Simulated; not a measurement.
## λ, α²F and ρ(T) of Mo2C (Pbcn)

Aim: how strongly do electrons couple to phonons in Mo2C (Pbcn), and what resistivity does that give?

Calculated with an electronic-structure code; DFT PBEsol, scalar-relativistic, plane waves, PAW; PAW set soft_1.

**1. The structure**

It takes space group Pbcn (No. 60, orthorhombic). The conventional cell has a = 4.735 Å, b = 6.025 Å, c = 5.210 Å, α = 90.00°, β = 90.00°, γ = 90.00°. Nearest to Mo lie 3 C at 2.09 to 2.12 Å. C has 6 Mo at 2.09 to 2.12 Å nearest. Farther neighbours are not listed.

As a file:

```cif
data_structure
_symmetry_space_group_name_H-M 'P 1'
_symmetry_Int_Tables_number 1
_cell_length_a 4.7350
_cell_length_b 6.0250
_cell_length_c 5.2100
_cell_angle_alpha 90.000
_cell_angle_beta 90.000
_cell_angle_gamma 90.000
_cell_volume 148.63
loop_
_atom_site_label
_atom_site_type_symbol
_atom_site_fract_x
_atom_site_fract_y
_atom_site_fract_z
_atom_site_occupancy
Mo1 Mo 0.24500 0.12500 0.08300 1
Mo2 Mo 0.25500 0.37500 0.58300 1
Mo3 Mo 0.74500 0.37500 0.91700 1
Mo4 Mo 0.75500 0.12500 0.41700 1
Mo5 Mo 0.75500 0.87500 0.91700 1
Mo6 Mo 0.74500 0.62500 0.41700 1
Mo7 Mo 0.25500 0.62500 0.08300 1
Mo8 Mo 0.24500 0.87500 0.58300 1
C9 C 0.00000 0.37500 0.25000 1
C10 C 0.50000 0.12500 0.75000 1
C11 C 0.00000 0.62500 0.75000 1
C12 C 0.50000 0.87500 0.25000 1
```

**2. Relaxing cell and atoms**

The structure is brought to rest under this functional.

input.yaml reads:

```yaml
crystal:
  lattice:
    - [4.735, 0.0, 0.0]
    - [0.0, 6.025, 0.0]
    - [0.0, 0.0, 5.21]
  atoms:
    - { symbol: Mo, position: [0.245, 0.125, 0.083] }
    - { symbol: Mo, position: [0.255, 0.375, 0.583] }
    - { symbol: Mo, position: [0.745, 0.375, 0.917] }
    - { symbol: Mo, position: [0.755, 0.125, 0.417] }
    - { symbol: Mo, position: [0.755, 0.875, 0.917] }
    - { symbol: Mo, position: [0.745, 0.625, 0.417] }
    - { symbol: Mo, position: [0.255, 0.625, 0.083] }
    - { symbol: Mo, position: [0.245, 0.875, 0.583] }
    - { symbol: C, position: [0.0, 0.375, 0.25] }
    - { symbol: C, position: [0.5, 0.125, 0.75] }
    - { symbol: C, position: [0.0, 0.625, 0.75] }
    - { symbol: C, position: [0.5, 0.875, 0.25] }
kpoints:
  mp_grid: { grid: [6, 4, 6] }
hamiltonian:
  xc: pbesol
  pseudopotentials: { kind: paw, paw: { folder: soft_1 }, xc_functional: pbe }
scf:
  occupations: { method: gaussian, width: 0.1 }
output:
  forces: true
  stress: true
  eigenvalues: true
relax:
  adjacent_minimum: "off"
  f_tol: 0.005
  max_steps: 80
  cell: { stress_tol: 0.05 }
```

The run is started by

```console
$ dft run input.yaml --threads 16 --pin off --max-ram 92160MiB --backend cuda --events-out ev --progress --plain --runs-dir out --max-vram 78GiB
```

Numbers of over 12 decimals in the logs are rounded to 6 here.

What it wrote:

```text
Engine: dft, aarch64-unknown-linux-gnu
Pseudopotentials: kind: paw
Pseudopotential: Mo, paw, valence charge 14, recommended cutoff 420 eV (normal), soft_1/Mo.paw
Pseudopotential: C, paw, valence charge 4, recommended cutoff 420 eV (normal), soft_1/C.paw
Functional definition: PBEsol
  exchange = pbesol_x
  correlation = pbesol_c
[...]
Crystal: 12 atoms, lattice volume = 148.633 Å³
Basis set: ecut = 420 eV, 2911 PW (Γ), exchange–correlation on 64×90×72 points (8 copies of the dense FFT grid, shifted against one another)
Bands: 77, of which v1, the nominal top of the filled ones, is band 64 counted from 1 (63 counted from 0)
Symmetry: 8 space group operations
Space group: Pbcn (ITA 60), of the structure as read, at distance tolerance 5.3e-5 Å
k-points: 48 of 144
Non-local potential: Mo, projectors of the file, l = 0: 3, l = 1: 2, l = 2: 2, l = 3: 1
Non-local potential: C, projectors of the file, l = 0: 2, l = 1: 2, l = 2: 1
PAW form: soft (Blöchl's): semilocal exchange-correlation on the pseudo side does not see the compensation charge
PAW frozen core: Mo, regenerated for the run's functional, and the local potential with it (the file was generated under x = pbe(κ = 0.804, μ = 0.219515), c = pbe(β = 0.066725))
PAW frozen core: C, regenerated for the run's functional, and the local potential with it (the file was generated under x = pbe(κ = 0.804, μ = 0.219515), c = pbe(β = 0.066725))
PAW one-centre angular grid: Mo, 590 points (default); XC on 64 Gauss nodes
PAW one-centre angular grid: C, 110 points (default); XC on 64 Gauss nodes
Initial density: superposition of atomic densities (chi_scale 0.1, normalization cell, long waves kept (reshape's long-wave potential 0.00 eV rms))
Initial wavefunctions: pseudopotential atomic-orbital guess
[...]
Functional: x = pbesol(κ = 0.804, μ = 0.123457), c = pbesol(β = 0.046)
SCF iter   1: F=—  HF=-40183.482663 eV  |F-HF|=—  |Δ(HF+E_count)|=         —  Δρ=1.60e-1  dr2=5.29e1  ethr=3.10e-3  ⟨swp⟩=5.1  Hψ=11825  notcnv=0
preconditioner: auto → Kerker (q_TF=auto, 2.661 Å⁻¹)  [metal: Δε(μ)=0.011 eV  Ē_g=7.286 eV  σ=0.100 eV  W_gap=0.06  n_scr=44 (ndim 8)  ℏωp=24.4 eV  f_vac=0.000  D(μ)=6.75/eV (n_scr^D=60)]
SCF iter   2: F=—  HF=-40171.422331 eV  |F-HF|=—  |Δ(HF+E_count)|=    1.21e1  Δρ=6.79e-2  dr2=8.95e0  ethr=3.10e-3  ⟨swp⟩=3.0  Hψ=7796  notcnv=0  defer=144
[...]
SCF iter   8: F=-40169.037946 eV  HF=-40169.037946 eV  |F-HF|=3.14e-9  |Δ(HF+E_count)|=   3.18e-8  Δρ=2.27e-6  dr2=7.65e-9  ethr=7.81e-11  ⟨swp⟩=11.0  Hψ=16153  notcnv=0
SCF 1 converged in 8 iterations: F = -40169.037946 eV  dr2 = 7.65e-9
  greatest PAW one-centre occupation: 0.999 electrons in one spin orbital (limit 2), on the Mo atom at site 7 (counted from 0), in its partial waves of l = 0
relax step   1: F+E_penalty+E_count = -40169.03794583 eV  Δ(F+E_penalty+E_count) = +0.000e0 eV  max|allowed force component| = 4.382e-1 eV/Å  Δτ_max = 0.0000 Å  P = -4.812 GPa  Ω = 148.633 Å³  (8 SCF iters, dr2 threshold 1.00e-7 eV, accepted)
[...]
Crystal: 12 atoms, lattice volume = 145.049 Å³
Basis set: ecut = 420 eV, 2833 PW (Γ), exchange–correlation on 64×90×72 points (8 copies of the dense FFT grid, shifted against one another)
[...]
iter 1 solved again at ethr=5.02e-5 eV; its pass at ethr=3.10e-3 eV (dr2=6.43e-2 eV) is discarded
SCF iter   1: F=—  HF=-40169.116966 eV  |F-HF|=—  |Δ(HF+E_count)|=         —  Δρ=6.79e-3  dr2=6.74e-2  ethr=5.02e-5  ⟨swp⟩=1.2  Hψ=16752  notcnv=0
preconditioner: auto → Kerker (q_TF=auto, 2.672 Å⁻¹)  [metal: Δε(μ)=0.031 eV  Ē_g=6.219 eV  σ=0.100 eV  W_gap=0.17  n_scr=44 (ndim 8)  ℏωp=24.7 eV  f_vac=0.000  D(μ)=7.02/eV (n_scr^D=64)]
SCF iter   2: F=—  HF=-40169.104642 eV  |F-HF|=—  |Δ(HF+E_count)|=   1.23e-2  Δρ=3.35e-3  dr2=1.33e-2  ethr=5.02e-5  ⟨swp⟩=2.0  Hψ=4528  notcnv=0
[...]
SCF iter   6: F=-40169.102008 eV  HF=-40169.102008 eV  |F-HF|=1.08e-8  |Δ(HF+E_count)|=   7.44e-8  Δρ=3.71e-6  dr2=1.98e-8  ethr=2.92e-10  ⟨swp⟩=2.6  Hψ=13698  notcnv=0
SCF 2 converged in 6 iterations: F = -40169.102008 eV  dr2 = 1.98e-8
  greatest PAW one-centre occupation: 0.999 electrons in one spin orbital (limit 2), on the Mo atom at site 3 (counted from 0), in its partial waves of l = 0
relax step   2: F+E_penalty+E_count = -40169.10200827 eV  Δ(F+E_penalty+E_count) = -6.406e-2 eV  max|allowed force component| = 2.354e-1 eV/Å  Δτ_max = 0.0298 Å  P = +2.990 GPa  Ω = 145.049 Å³  energy of the carried Pulay correction = +2.287e-3 eV  (6 SCF iters, dr2 threshold 1.20e-6 eV, accepted)
[...]
relax step   3: F+E_penalty+E_count = -40169.12430110 eV  Δ(F+E_penalty+E_count) = -2.229e-2 eV  max|allowed force component| = 1.767e-1 eV/Å  Δτ_max = 0.0102 Å  P = +0.261 GPa  Ω = 146.241 Å³  energy of the carried Pulay correction = +1.520e-3 eV  (6 SCF iters, dr2 threshold 1.20e-6 eV, accepted)
[...]
relax step   4: F+E_penalty+E_count = -40169.12746178 eV  Δ(F+E_penalty+E_count) = -3.161e-3 eV  max|allowed force component| = 5.062e-2 eV/Å  Δτ_max = 0.0151 Å  P = -0.192 GPa  Ω = 146.497 Å³  energy of the carried Pulay correction = +1.356e-3 eV  (6 SCF iters, dr2 threshold 1.20e-6 eV, accepted)
[...]
relax step   5: F+E_penalty+E_count = -40169.13064454 eV  Δ(F+E_penalty+E_count) = -3.183e-3 eV  max|allowed force component| = 4.665e-3 eV/Å  Δτ_max = 0.0064 Å  P = +0.001 GPa  Ω = 146.384 Å³  energy of the carried Pulay correction = +1.429e-3 eV  (6 SCF iters, dr2 threshold 1.15e-6 eV, accepted)
[...]
relax step   6: F+E_penalty+E_count = -40169.13074173 eV  Δ(F+E_penalty+E_count) = -9.719e-5 eV  max|allowed force component| = 2.794e-3 eV/Å  Δτ_max = 0.0010 Å  P = -0.007 GPa  Ω = 146.395 Å³  energy of the carried Pulay correction = +1.421e-3 eV  (6 SCF iters, dr2 threshold 1.14e-7 eV, accepted)
[...]
relax step   7: F+E_penalty+E_count = -40169.12937201 eV  Δ(F+E_penalty+E_count) = +1.370e-3 eV  max|allowed force component| = 2.805e-3 eV/Å  Δτ_max = 0.0000 Å  P = -0.019 GPa  Ω = 146.395 Å³  stress off target by 4.94e-2 GPa  SCF on the basis re-selected at this cell (its energy is not comparable with the rows above)  (8 SCF iters)
[...]
-0.000000       0.006702       0.000000
        0.000000       0.000000      -0.049353
  P = ⅓ Tr σ = -0.0187 GPa (-0.187 kbar)
--- Band table (eV; the first three rows and the last of 48) ---
  k-point 0: bands = ["-41.2295", "-41.0980", "-41.0970", "-41.0867", "-41.0664", "-41.0430", "-41.0410", "-41.0342", "-15.9984", "-15.7878", "-15.6157", "-15.6146", "-15.5534", "-15.5250", "-15.4907", "-15.4225", "-15.3922", "-15.3502", "-15.2832", "-15.2783", "-15.1830", "-15.1805", "-15.1739", "-15.1710", "-15.1699", "-15.0021", "-14.9546", "-14.9528", "-14.9187", "-14.8140", "-14.8087", "-14.7541", "6.6990", "8.3 [...]
  k-point 1: bands = ["-41.2217", "-41.1082", "-41.0972", "-41.0874", "-41.0632", "-41.0428", "-41.0412", "-41.0341", "-15.9839", "-15.7453", "-15.7110", "-15.5519", "-15.5302", "-15.5205", "-15.5165", "-15.4382", "-15.4269", "-15.3929", "-15.2771", "-15.2365", "-15.2011", "-15.1810", "-15.1521", "-15.1455", "-15.1165", "-15.0406", "-14.9766", "-14.9351", "-14.9225", "-14.8200", "-14.8143", "-14.7596", "6.8214", "8.2 [...]
  k-point 2: bands = ["-41.2000", "-41.1356", "-41.0951", "-41.0894", "-41.0550", "-41.0425", "-41.0415", "-41.0371", "-15.9437", "-15.8052", "-15.6356", "-15.5688", "-15.5486", "-15.5127", "-15.5021", "-15.4994", "-15.4274", "-15.3776", "-15.2537", "-15.2342", "-15.2170", "-15.1739", "-15.1695", "-15.0998", "-15.0764", "-15.0518", "-15.0386", "-14.9755", "-14.8612", "-14.8296", "-14.8183", "-14.7769", "7.1509", "7.9 [...]
  k-point 47: bands = ["-41.0903", "-41.0903", "-41.0903", "-41.0903", "-41.0842", "-41.0842", "-41.0842", "-41.0842", "-15.7592", "-15.7592", "-15.7592", "-15.7592", "-15.5013", "-15.5013", "-15.5013", "-15.5013", "-15.2767", "-15.2767", "-15.2767", "-15.2767", "-15.1262", "-15.1262", "-15.1262", "-15.1262", "-15.0713", "-15.0713", "-15.0713", "-15.0713", "-14.8698", "-14.8698", "-14.8698", "-14.8698", "8.1312", "8. [...]
--- Relaxed structure (6 steps of the walk, 6 accepted, 1 SCFs on fresh bases) ---
  F+E_penalty+E_count = -40169.12937201 eV   max|allowed force component| = 2.805e-3 eV/Å   (the final SCF, on the basis selected at the relaxed cell)
  cell:  # Å, volume = 146.3952 Å³
    - [4.712934, 0, 0]
    - [0, 5.999175, 0]
    - [0, 0, 5.177782]
  atoms:
    - { symbol: Mo, position: [0.245976, 0.122689, 0.079554] }
    - { symbol: Mo, position: [0.254024, 0.377311, 0.579554] }
    - { symbol: Mo, position: [0.745976, 0.377311, 0.920446] }
    - { symbol: Mo, position: [0.754024, 0.122689, 0.420446] }
    - { symbol: Mo, position: [0.754024, 0.877311, 0.920446] }
    - { symbol: Mo, position: [0.745976, 0.622689, 0.420446] }
    - { symbol: Mo, position: [0.254024, 0.622689, 0.079554] }
    - { symbol: Mo, position: [0.245976, 0.877311, 0.579554] }
    - { symbol: C, position: [0, 0.377276, 0.250000] }
    - { symbol: C, position: [0.5, 0.122724, 0.75] }
    - { symbol: C, position: [0, 0.622724, 0.75] }
    - { symbol: C, position: [0.5, 0.877276, 0.250000] }
```

Elapsed: 6.8 s, on 1 × NVIDIA GB200 with 16 threads of Arm Neoverse V2, shared host; peak memory 1.1 GiB.

The steps of the relaxation:

```csv
step,energy less that of the first step (eV),largest force component (eV/Å),pressure (GPa),volume (Å³)
1,0.0000,0.4382,-4.81,148.63
2,-0.0641,0.2354,2.99,145.05
3,-0.0864,0.1767,0.26,146.24
4,-0.0895,0.0506,-0.19,146.50
5,-0.0927,0.0047,0.00,146.38
6,-0.0928,0.0028,-0.01,146.40
7,-0.0914,0.0028,-0.02,146.40
```

The log counts 1 steps on a newly chosen plane-wave basis, not all of them marked here; energy and pressure can jump at such steps.

The run keeps the 8 symmetry operations that it works with, so distortions that break them were not tested.

```csv
"conventional cell, symmetrised",before,after,change
a (Å),4.735,4.713,-0.5 %
b (Å),6.025,5.999,-0.4 %
c (Å),5.210,5.178,-0.6 %
volume (Å³/atom),12.39,12.20,-1.5 %
```

The atoms that moved most (Å, as changes of fractional coordinates times the final cell):

```csv
atom,dx,dy,dz,length
Mo8,0.005,0.014,-0.018,0.023
Mo5,-0.005,0.014,0.018,0.023
Mo4,-0.005,-0.014,0.018,0.023
Mo6,0.005,-0.014,0.018,0.023
Mo1,0.005,-0.014,-0.018,0.023
Mo7,-0.005,-0.014,-0.018,0.023
Mo2,-0.005,0.014,-0.018,0.023
Mo3,0.005,0.014,0.018,0.023
```

Final coordinates:

```cif
data_structure
_symmetry_space_group_name_H-M 'P 1'
_symmetry_Int_Tables_number 1
_cell_length_a 4.7129
_cell_length_b 5.9992
_cell_length_c 5.1778
_cell_angle_alpha 90.000
_cell_angle_beta 90.000
_cell_angle_gamma 90.000
_cell_volume 146.40
loop_
_atom_site_label
_atom_site_type_symbol
_atom_site_fract_x
_atom_site_fract_y
_atom_site_fract_z
_atom_site_occupancy
Mo1 Mo 0.24598 0.12269 0.07955 1
Mo2 Mo 0.25402 0.37731 0.57955 1
Mo3 Mo 0.74598 0.37731 0.92045 1
Mo4 Mo 0.75402 0.12269 0.42045 1
Mo5 Mo 0.75402 0.87731 0.92045 1
Mo6 Mo 0.74598 0.62269 0.42045 1
Mo7 Mo 0.25402 0.62269 0.07955 1
Mo8 Mo 0.24598 0.87731 0.57955 1
C9 C 0.00000 0.37728 0.25000 1
C10 C 0.50000 0.12272 0.75000 1
C11 C 0.00000 0.62272 0.75000 1
C12 C 0.50000 0.87728 0.25000 1
```

Numbers from this step:

- pressure: -0.01867 GPa
- volume per atom: 12.20 Å³/atom
- metallic on mesh: yes
- gap on the k-mesh: 0 eV

The largest force is now 0.0028 eV/Å and the largest stress component 0.049 GPa.

**3. Tight relaxation**

Residual forces and stress shift phonon frequencies, so the cell is relaxed again, with tight thresholds and the mesh and smearing of this input.

input.yaml reads:

```yaml
crystal:
  lattice:
    - [4.7129341844, 0.0, 0.0]
    - [0.0, 5.9991750298, 0.0]
    - [0.0, 0.0, 5.1777824646]
  atoms:
    - { symbol: Mo, position: [0.2459756941, 0.1226889172, 0.0795543012] }
    - { symbol: Mo, position: [0.2540243059, 0.3773110828, 0.5795543012] }
    - { symbol: Mo, position: [0.7459756941, 0.3773110828, 0.9204456988] }
    - { symbol: Mo, position: [0.7540243059, 0.1226889172, 0.4204456988] }
    - { symbol: Mo, position: [0.7540243059, 0.8773110828, 0.9204456988] }
    - { symbol: Mo, position: [0.7459756941, 0.6226889172, 0.4204456988] }
    - { symbol: Mo, position: [0.2540243059, 0.6226889172, 0.0795543012] }
    - { symbol: Mo, position: [0.2459756941, 0.8773110828, 0.5795543012] }
    - { symbol: C, position: [0.0, 0.3772764215, 0.25] }
    - { symbol: C, position: [0.5, 0.1227235785, 0.75] }
    - { symbol: C, position: [0.0, 0.6227235785, 0.75] }
    - { symbol: C, position: [0.5, 0.8772764215, 0.25] }
kpoints:
  mp_grid: { grid: [6, 5, 6] }
hamiltonian:
  xc: pbesol
  pseudopotentials: { kind: paw, paw: { folder: soft_1 }, xc_functional: pbe }
scf:
  occupations: { method: methfessel_paxton, width: 0.2 }
output:
  forces: true
  stress: true
  eigenvalues: true
relax:
  adjacent_minimum: "off"
  f_tol: 0.001
  max_steps: 60
  cell: { stress_tol: 0.01 }
```

What it wrote:

```text
[the first part of the log is left out]
[...]
relax step   6: F+E_penalty+E_count = -40169.12805609 eV  Δ(F+E_penalty+E_count) = +3.780e-5 eV  max|allowed force component| = 2.233e-4 eV/Å  Δτ_max = 0.0000 Å  P = -0.001 GPa  Ω = 146.340 Å³  stress off target by 6.52e-4 GPa  SCF on the basis re-selected at this cell (its energy is not comparable with the rows above)  (6 SCF iters)
[...]
max |Σ_I F_I| component: 3.90e-18 eV/Å
--- Stress (GPa, compression-positive) ---
[...]
- { symbol: Mo, position: [0.254259, 0.377598, 0.579673] }
    - { symbol: Mo, position: [0.745741, 0.377598, 0.920327] }
    - { symbol: Mo, position: [0.754259, 0.122402, 0.420327] }
    - { symbol: Mo, position: [0.754259, 0.877598, 0.920327] }
    - { symbol: Mo, position: [0.745741, 0.622402, 0.420327] }
    - { symbol: Mo, position: [0.254259, 0.622402, 0.079673] }
    - { symbol: Mo, position: [0.245741, 0.877598, 0.579673] }
    - { symbol: C, position: [0, 0.377257, 0.25] }
    - { symbol: C, position: [0.500000, 0.122743, 0.75] }
    - { symbol: C, position: [0, 0.622743, 0.75] }
    - { symbol: C, position: [0.500000, 0.877257, 0.25] }
[key lines of the parts left out:]
P = ⅓ Tr σ = -0.0006 GPa (-0.006 kbar)
```

It took 5.7 s on 1 × NVIDIA GB200 with 16 threads; peak memory 1.2 GiB; 15 s of CPU time.

Little changed from the start: no atom moved by 0.005 Å and no cell edge by 0.1 %.

Numbers from this step:

```yaml
pressure: -5.69e-4 GPa
volume_per_atom: 12.19 Å³/atom
```

The largest force is now 2.2e-4 eV/Å and the largest stress component 6.5e-4 GPa, small enough for phonons.

(Part 1 of 3 ends here.)

[Logs are printed without paths, hosts, clocks, repeated set-up lines and the standing remarks that a program may print on its own settings, such as how far it seeks lower states.]

[Hosts, paths, dates, database ids (printed as entryN), source tags and the programs' standing remarks are cut or masked in the printed files.]
